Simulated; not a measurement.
# Phonons of Re-Ti stack of (111) layers

The plan: relax Re-Ti stack of (111) layers, check its phonons, and, if the lattice is stable, compute its Eliashberg function and ρ(T).

Calculated with an electronic-structure code; DFT PBEsol, scalar-relativistic, plane waves, PAW; PAW set soft_1.

This is a report of a sequence of runs, with most program output left out.

**1. Starting point**

The cell holds 2 atoms: 1 Re and 1 Ti. Its edges and angles: a = 2.923 Å, b = 2.923 Å, c = 13.386 Å, α = 90.0°, β = 90.0°, γ = 120.0°. Vacuum lies along c.

**2. Rough relaxation**

The start is far from rest, so a relaxation with loose thresholds does the first part.

input.yaml

```yaml
crystal:
  lattice:
    - [2.92265, 0.0, 0.0]
    - [-1.46133, 2.53109, 0.0]
    - [0.0, 0.0, 13.38634]
  atoms:
    - { symbol: Re, position: [0.0, 0.0, 0.41086669] }
    - { symbol: Ti, position: [0.33333333, 0.66666667, 0.58913331] }
  periodic: [true, true, false]
kpoints:
  mp_grid: { grid: [9, 9, 1] }
hamiltonian:
  xc: pbesol
  pseudopotentials: { kind: paw, paw: { folder: soft_1 }, xc_functional: pbe }
scf:
  occupations: { method: gaussian, width: 0.1 }
output:
  forces: true
  stress: true
  eigenvalues: true
relax:
  adjacent_minimum: "off"
  f_tol: 0.05
  max_steps: 80
  cell: { stress_2d_tol: 0.02 }
```

Run with:

```
dft run input.yaml --threads 4 --pin off --max-ram 12288MiB --backend cpu --events-out ev --progress --plain --runs-dir out
```

Run time: 18 s. Hardware: 4 threads of Arm Neoverse V1, shared host; peak memory 0.49 GiB; 64 s of CPU time.

The steps of the relaxation:

```csv
step,energy less that of the first step (eV),largest force component (eV/Å),volume (Å³)
1,0.0000,1.5316,211.37
2,-0.6368,0.5663,193.34
3,-0.7725,0.7843,190.68
4,-0.8436,0.9327,184.09
5,-0.9940,0.3277,175.70
6,-1.0040,0.0906,174.03
7,-1.0046,0.0093,174.08
8,-1.0046,0.0001,174.15
9*,-1.0027,0.0005,174.15
```

Relaxation steps marked * repeat the geometry before them on a plane-wave basis chosen anew for their cell, so energy and pressure can jump there.

Forces are held to the 6 operations that the run works with; a distortion that breaks them can't arise in this run.

```csv
cell as run,before,after,change
a (Å),2.923,2.653,-9.2 %
b (Å),2.923,2.653,-9.2 %
```

The atoms that moved most (Å, along periodic axes as changes of fractional coordinates times the final cell, across vacuum about the mean position):

```csv
atom,dx,dy,dz,length
Re1,0.000,0.000,0.026,0.026
Ti2,0.000,0.000,-0.026,0.026
```

The relaxed structure:

```cif
data_structure
_symmetry_space_group_name_H-M 'P 1'
_symmetry_Int_Tables_number 1
_cell_length_a 2.6529
_cell_length_b 2.6529
_cell_length_c 28.5727
_cell_angle_alpha 90.000
_cell_angle_beta 90.000
_cell_angle_gamma 120.000
_cell_volume 174.15
loop_
_atom_site_label
_atom_site_type_symbol
_atom_site_fract_x
_atom_site_fract_y
_atom_site_fract_z
_atom_site_occupancy
Re1 Re 0.00000 0.00000 0.19341 1
Ti2 Ti 0.33333 0.66667 0.27509 1
```

This step gave:

```
metallic on mesh  : yes
gap on the k-mesh : 0 eV
```

The relaxation ends with a largest force component of 4.7e-4 eV/Å.

**3. Relaxation**

The structure is brought to rest under this functional.

input.yaml, the sections that differ from step 2:

```yaml
crystal:
  lattice:
    - [2.652934468, 2.6203e-06, 0.0]
    - [-1.3264695033, 2.2975073337, 0.0]
    - [0.0, 0.0, 28.5726751719]
  atoms:
    - { symbol: Re, position: [0.0, 0.0, 0.1934117858] }
    - { symbol: Ti, position: [0.3333333333, 0.6666666667, 0.275089673] }
  periodic: [true, true, false]
kpoints:
  mp_grid: { grid: [12, 12, 1] }
relax:
  adjacent_minimum: "off"
  f_tol: 0.005
  max_steps: 80
  cell: { stress_2d_tol: 0.02 }
# hamiltonian, scf, output: as in step 2
```

Wall time 11 s (4 threads); peak memory 0.46 GiB.

Little changed from the start: no atom moved by 0.005 Å and no cell edge by 0.1 %.

**4. Tight relaxation**

Phonons are second derivatives about the minimum, so the remaining forces must be small: the thresholds are tightened.

input.yaml, the sections that differ from step 3:

```yaml
crystal:
  lattice:
    - [2.6505398485, 2.618e-06, 0.0]
    - [-1.3252721915, 2.2954335335, 0.0]
    - [0.0, 0.0, 28.5726751719]
  atoms:
    - { symbol: Re, position: [0.0, 0.0, 0.1933537392] }
    - { symbol: Ti, position: [0.3333333333, 0.6666666667, 0.2751477196] }
  periodic: [true, true, false]
scf:
  occupations: { method: methfessel_paxton, width: 0.2 }
relax:
  adjacent_minimum: "off"
  f_tol: 0.001
  max_steps: 60
  cell: { stress_2d_tol: 0.002 }
# kpoints, hamiltonian, output: as in step 3
```

The job ended after 13 s (4 threads; peak memory 0.46 GiB; 50 s of CPU time).

Little changed from the start: no atom moved by 0.005 Å and no cell edge by 0.1 %.

**5. Phonons by linear response: q 2×2×1, k 8×8×1**

Before any scattering is computed, the phonons show whether the structure is a minimum.

input.yaml, the sections that differ from step 4:

```yaml
crystal:
  lattice:
    - [2.6494961245, 2.617e-06, 0.0]
    - [-1.3247503286, 2.2945296426, 0.0]
    - [0.0, 0.0, 28.5726751719]
  atoms:
    - { symbol: Re, position: [0.0, 0.0, 0.1933186032] }
    - { symbol: Ti, position: [0.3333333333, 0.6666666667, 0.2751828556] }
  periodic: [true, true, false]
kpoints:
  mp_grid: { grid: [8, 8, 1] }
output:
  eigenvalues: true
phonons:
  method: dfpt
  qmesh: [2, 2, 1]
  temperatures: { t_max: 1000, t_step: 50 }
  qpath:
    path:
      - [0.0, 0.0, 0.0]
      - [0.5, 0.0, 0.0]
      - [0.33333333, 0.33333333, 0.0]
      - [0.0, 0.0, 0.0]
    npoints: 10
# hamiltonian, scf: as in step 4
# relax: removed
```

Run time: 36 s. Hardware: 4 threads; peak memory 0.74 GiB; 2.3 min of CPU time.

Numbers from this step:

| Property | Result |
| --- | --- |
| share of imaginary modes in the plain interpolation between solved wavevectors | 0.4951 |
| highest frequency, solved or plainly interpolated | 224.3 cm⁻¹ |

Solved on the 2×2×1 mesh alone; all other wavevectors are interpolated. Phonon branches along the path, in cm⁻¹:

```csv
point,branch 1,branch 2,branch 3,branch 4,branch 5,branch 6
Γ,-58,-58,0,0,0,224
halfway,-123,-109,-66,38,133,162
M,-170,-142,-140,51,76,210
halfway,-177,-147,-131,59,96,196
K,-186,-152,-129,43,156,157
halfway,-135,-113,-82,58,119,163
Γ,-58,-58,0,0,0,224
```

Lowest modes at the softest wavevector of the mesh. Modes at q = (0.500, 0.000, 0.000), with each element's share of the kinetic energy (negative means imaginary):

```csv
mode,frequency (cm⁻¹),Re %,Ti %
1,-169.9,3,97
2,-142.2,19,81
3,-140.0,34,66
4,50.6,81,19
5,76.3,64,36
6,210.4,99,1
```

Displacements in mode 1 (-169.9 cm⁻¹), the largest set to 1, in the home cell:
```
Re1  0.05  0.03  0.07
Ti2 -0.26 -0.15  1.00
```

Displacements in mode 5 (76.3 cm⁻¹), the largest set to 1, in the home cell:
```
Re1  0.01  0.01  0.87
Ti2 -1.00 -0.58 -0.60
```

Among the solved wavevectors the lowest mode, translations apart, is -170 cm⁻¹, imaginary.

**6. Phonons by linear response: q 3×3×1, k 9×9×1**

An imaginary mode on so few k-points may come from the sampling, so the phonons are repeated with another q and k mesh.

Edit input.yaml of step 5 so:

```diff
@@ -10,3 +10,3 @@
 kpoints:
-  mp_grid: { grid: [8, 8, 1] }
+  mp_grid: { grid: [9, 9, 1] }
 hamiltonian:
@@ -20,3 +20,3 @@
   method: dfpt
-  qmesh: [2, 2, 1]
+  qmesh: [3, 3, 1]
   temperatures: { t_max: 1000, t_step: 50 }
```

Elapsed: 86 s, on 4 threads; peak memory 0.98 GiB.

This step gave:

```
share of imaginary modes in the plain interpolation between solved wavevectors : 0.3069
highest frequency, solved or plainly interpolated                              : 252 cm⁻¹
```

Solved on the 3×3×1 mesh alone; all other wavevectors are interpolated. The phonon branches at the labelled points (cm⁻¹):

```csv
point,branch 1,branch 2,branch 3,branch 4,branch 5,branch 6
Γ,-76,-76,0,0,0,224
halfway,-114,-78,32,117,155,234
M,-119,-35,16,136,220,252
halfway,-42,40,74,130,202,244
K,53,62,131,158,172,229
halfway,-94,-79,58,122,163,234
Γ,-76,-76,0,0,0,224
```

Lowest modes at the softest wavevector of the mesh. Modes at q = (-0.333, 0.000, 0.000), with each element's share of the kinetic energy (negative means imaginary):

```csv
mode,frequency (cm⁻¹),Re %,Ti %
1,-120.6,7,93
2,-73.4,55,45
3,32.0,93,7
4,139.2,44,56
5,191.9,86,14
6,238.5,14,86
```

Displacements in mode 1 (-120.6 cm⁻¹), the largest set to 1, in the home cell (x, y, z of the real part, then of the imaginary part):
```
Re1  0.05 -0.09  0.00 -0.06  0.11  0.00
Ti2 -0.58  1.00  0.00 -0.01  0.01  0.00
```

Displacements in mode 4 (139.2 cm⁻¹), the largest set to 1, in the home cell (x, y, z of the real part, then of the imaginary part):
```
Re1 -0.14 -0.08  0.59  0.21  0.12 -0.09
Ti2  0.71  0.41 -0.80  0.60  0.35  0.60
```

The modes has structure finer than the step of the table below, so its rows give means over 20 cm⁻¹, whole bins alone (the curve runs from -131 to 269 cm⁻¹). Peaks (cm⁻¹: height): Re -78.0: 0.0213, 32.7: 0.0234, 52.8: 0.0174, 67.9: 0.0163, 83.0: 0.0160, 135.8: 0.0222, 186.1: 0.0184; Ti -115.7: 0.0204, -100.6: 0.0200, -75.5: 0.0254, 133.3: 0.0253, 236.4: 0.0536.

Phonopy on the run's constants, 21x21x1 mesh, Gaussian sigma 2.9 cm⁻¹. Table of modes by wavenumber; means over each step; values in 1/cm⁻¹/cell:

```csv
wavenumber (cm⁻¹),Re,Ti
-120,8.8e-4,0.0101
-100,0.00130,0.0166
-80,0.0128,0.0180
-60,0.00667,0.00821
-40,0.00502,0.00552
-20,0.00311,0.00240
0,0.00168,2.4e-4
20,0.00746,0.00115
40,0.0153,0.00225
60,0.0129,0.00489
80,0.0118,0.00462
100,0.00584,0.00410
120,0.0101,0.00854
140,0.0139,0.0146
160,0.00429,0.00128
180,0.0125,0.00170
200,0.0125,0.00156
220,0.00682,0.00607
240,0.00492,0.0355
```

No LO-TO term; unit eigenvectors of the mass-weighted matrix. Modes at Γ, with each element's share of the kinetic energy (negative means imaginary):

```csv
mode,frequency (cm⁻¹),symmetry,Re %,Ti %
1,-76.1,E,20,80
2,-76.1,E,20,80
3,0.0,unnamed,80,20
4,0.0,unnamed,80,20
5,0.0,unnamed,80,20
6,224.2,A1,20,80
```

Displacements in mode 1 (-76.1 cm⁻¹), the largest set to 1:
```
Re1 -0.26  0.01  0.00
Ti2  1.00 -0.04  0.00
```

Displacements in mode 6 (224.2 cm⁻¹), the largest set to 1:
```
Re1  0.00  0.00 -0.26
Ti2  0.00  0.00  1.00
```

Among the solved wavevectors the lowest mode, translations apart, is -121 cm⁻¹, imaginary.

**7. Phonons: Fermi–Dirac smearing of 0.3 eV**

The phonons are repeated on the same meshes with a wide Fermi–Dirac smearing, to see whether the soft mode comes from sharp features of the Fermi surface.

Edit input.yaml of step 6 so:

```diff
@@ -15,3 +15,3 @@
 scf:
-  occupations: { method: methfessel_paxton, width: 0.2 }
+  occupations: { method: fermi_dirac, width: 0.3 }
 output:
```

Elapsed: 95 s, on 4 threads; peak memory 1 GiB; 6.1 min of CPU time.

This step gave:

- share of imaginary modes in the plain interpolation between solved wavevectors: 0.0937
- highest frequency, solved or plainly interpolated: 283.6 cm⁻¹

Solved on the 3×3×1 mesh alone; all other wavevectors are interpolated. The phonon branches at the labelled points (cm⁻¹):

```csv
point,branch 1,branch 2,branch 3,branch 4,branch 5,branch 6
Γ,-61,-61,0,0,0,226
halfway,-37,45,59,136,159,238
M,54,65,107,150,208,284
halfway,60,99,132,166,198,272
K,85,96,148,177,221,245
halfway,-38,72,99,142,166,242
Γ,-61,-61,0,0,0,226
```

Among the solved wavevectors the lowest mode, translations apart, is -61.1 cm⁻¹, imaginary.

Between step 6 and this run (occupations Fermi-Dirac and smearing width 0.3 eV) the value for the highest frequency, solved or plainly interpolated moves from 252 cm⁻¹ to 284 cm⁻¹ (+13 %).

**8. Results**

```yaml
phonon_run_of_the_rows_without_a_label_of_their_own: PBEsol, q 3×3×1, k 9×9×1
softest_mode_on_the_q_mesh: -121 cm⁻¹ at q = (-0.333, 0, 0)
highest_frequency_solved_or_plainly_interpolated: 252 cm⁻¹
```

The lattice is dynamically unstable at this level: a mode at q = (-0.333, 0, 0) is imaginary, 121i cm⁻¹, so no harmonic coupling constant or resistivity is defined for this structure. These meshes are coarse, and single modes of a metal can move by tens of cm⁻¹ with the k mesh. The coarser mesh found an imaginary mode at another wavevector, which this mesh lacks. Spin–orbit coupling, left out here, matters for Re. The phonon runs are not spin-polarised. The PAW files were made for PBE; under other functionals the run regenerates their frozen core. The structure was built by hand as an ordered model, and its stability against other phases was not tested.

[Logs are printed without paths, hosts, clocks, repeated set-up lines and the standing remarks that a program may print on its own settings, such as how far it seeks lower states.]

[Hosts, paths, dates, database ids (printed as entryN), source tags and the programs' standing remarks are cut or masked in the printed files.]
